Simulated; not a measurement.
## SnPb (model cell, started as rocksalt type), mode at q = (0, -0.5, -0.5) of 22.9i cm⁻¹, pattern of space group no. 59: energy from the parent against largest atomic shift, fitted and tested on a withheld row

System: SnPb (model cell, started as rocksalt type), mode at q = (0, -0.5, -0.5) of 22.9i cm⁻¹, pattern of space group no. 59, 2 Pb and 2 Sn in the cell. Cell as run: a = 4.400, b = 4.400, c = 6.222 Å, angles 90.0, 90.0, 90.0°, 4 atoms. From the study “SnPb (model cell, started as rocksalt type): a soft mode frozen in”.

Method: DFT PBEsol, scalar-relativistic, plane waves, PAW; PAW set soft_1. Settings shared by all rows: cutoff 420 eV, Methfessel-Paxton occupations, smearing width 0.2 eV. Each path keeps the symmetry of its pattern, so a lower phase may lie along a pattern not tried. Spin-orbit coupling is left out, which can matter for the heavy elements here. A phonon run warned that its eigensolver left some bands unconverged in a pass. The starting cell was built on a prototype and not taken from a measurement, so the phase need not exist.

Results; the value marked ? is withheld:

```csv
largest atomic shift (Å),energy from the parent (meV/atom)
0,0.00
0.04,-0.21
0.08,-0.83
0.14,-2.59
0.22,-6.51
0.32,-12.33
0.45,?
0.6,-20.25
```

Choose a law, fit it, and give the withheld energy from the parent (largest atomic shift = 0.45 Å).

**Law.** Measured from the parent, where it is zero, the energy is expanded in even powers of the amplitude, as for a mode whose two signs are alike. In symbols, E = c2 u² + c4 u⁴ + c6 u⁶, with energy from the parent in meV/atom.

**Fit.** Least squares on 6 rows gives c2 = -142.373, c4 = 201.749 and c6 = 104.119.

```csv
largest atomic shift (Å),computed,fit,computed − fit
0.04,-0.21,-0.227,0.017
0.08,-0.83,-0.903,0.073
0.14,-2.59,-2.712,0.122
0.22,-6.51,-6.406,-0.104
0.32,-12.33,-12.352,0.022
0.6,-20.25,-20.250,0.000
```

The quadratic term is negative, so the parent is unstable along this mode; the fit's minimum lies at u = 0.537 Å, 21.8 meV/atom down.

**Prediction.** At largest atomic shift = 0.45 Å the law predicts -19.693 meV/atom. The computed value is -17.70 meV/atom, 1.993 above the prediction (10.1 % of it). The row lies between fitted rows, so this is an interpolation. The miss is 27 times the rms residual of the fit, 0.073.

So the prediction fails: the law follows the fitted rows but not this one.

Wall times in the study that this comes from, which may hold more runs than are used here (PBEsol, SnPb, cutoff 420 eV), all on 4 threads of Arm Neoverse V1, shared host:

| run | atoms | k-mesh | q-mesh | runs | wall time |
| --- | --- | --- | --- | --- | --- |
| SCF | 2 | 6×6×6 | – | 1 | 0.56 s |
| cell relaxation | 2 | 6×6×6 | – | 1 | 1.4 s |
| cell relaxation | 2 | 12×12×12 | – | 2 | 3.2 to 5.4 s each |
| DFPT phonons | 2 | 12×12×12 | – | 1 | 14 s |
| DFPT phonons | 2 | 12×12×12 | 4×4×4 | 1 | 6.9 min |
| SCF | 4 | 10×10×8 | – | 16 | 6.6 to 12 s each |
| cell relaxation | 4 | 10×10×8 | – | 1 | 74 s |
| cell relaxation | 4 | 10×10×6 | – | 1 | 34 s |
| DFPT phonons | 4 | 10×10×6 | – | 1 | 79 s |

[Logs are printed without paths, hosts, clocks, repeated set-up lines and the standing remarks that a program may print on its own settings, such as how far it seeks lower states.]

[Hosts, paths, dates, database ids (printed as entryN), source tags and the programs' standing remarks are cut or masked in the printed files.]
